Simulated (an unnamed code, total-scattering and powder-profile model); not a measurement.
**The PDF of FeCoSO**

Space group P4/nmm (no. 129, origin choice 1), a = 3.7487 Å, c = 8.3838 Å.

```
site  atom    x    y       z
  2b    Co  1/2  1/2     1/2
  2a    Fe    0    0       0
  2c     S    0  1/2  0.6377
  2c     O    0  1/2  0.0813
```

The structure is made up (other elements in a known structure type) and was relaxed with DFT (PBE) in that symmetry; it need not be stable.

G(r) = 4πr[ρ(r) − ρ₀] is calculated in real space: each pair gives a Gaussian of variance (Ui + Uj)(1 − δ₂/r² + Qbroad²r²) and weight bi bj/⟨b⟩², damped by exp(−(Qdamp r)²/2) and cut at Qmax. Settings: X-ray weights (bi = Z), Uiso Co 0.0055, Fe 0.0051, S 0.0063, O 0.0083 Å², Qmax 27 Å⁻¹, Qdamp 0.06 Å⁻¹, Qbroad 0.02 Å⁻¹, δ₂ 1 Å², r up to 25.0 Å, spherical particle of diameter 24 Å.

Predict G(r) up to 25 Å.

| maximum (Å) | G (Å⁻²) | heaviest pairs near it |
| --- | --- | --- |
| 2.18 | 2.4 | Co–S 2.201 Å, 4 per Co on average; Fe–O 1.994 Å, 4 per Fe on average |
| 2.65 | 3.0 | Co–Co 2.651 Å, 4 per Co on average; Fe–Fe 2.651 Å, 4 per Fe on average |
| 3.70 | 2.2 | Fe–S 3.569 Å, 4 per Fe on average; Co–Co 3.749 Å, 4 per Co on average; Fe–Fe 3.749 Å, 4 per Fe on average |
| 4.29 | 1.9 | Co–S 4.347 Å, 8 per Co on average; Fe–O 4.246 Å, 8 per Fe on average; Co–Fe 4.192 Å, 2 per Co on average |

Weights bi bj/⟨b⟩² an atom pair: Co–Co 1.97, Co–Fe 1.89, Co–S 1.17, Co–O 0.58, Fe–Fe 1.82, Fe–S 1.12, Fe–O 0.56, S–S 0.69, S–O 0.35, O–O 0.17.

Further pairs under 3.3 Å, not among the heaviest above: O–O 2.980 Å, 4 per O.

Maxima of clear prominence from the shortest distance on, r in Å (G in Å⁻²): 2.18 (2.4), 2.65 (3.0), 3.70 (2.2), 4.29 (1.9), 4.98 (1.5), 5.24 (1.7), 5.64 (2.5), 6.42 (-0.5), 6.78 (2.4), 7.30 (1.9), 7.80 (-0.6), 8.38 (2.3), 9.39 (2.2), 9.91 (0.7), 10.43 (0.9), 11.83 (1.8), 12.62 (0.8), 13.88 (1.3), 14.88 (0.0), 15.73 (0.2), 16.64 (0.4).

Run time: 43 s on 4 threads of AMD EPYC 9R45 (Zen 5), shared host (unnamed code, cell relaxation, PBE, spin-polarised, FeCoSO, 8 atoms, k-mesh 7×7×3, cutoff 420 eV).

[Logs are printed without paths, hosts, clocks, repeated set-up lines and the standing remarks that a program may print on its own settings, such as how far it seeks lower states.]

[A formula made up here can match a known compound.]
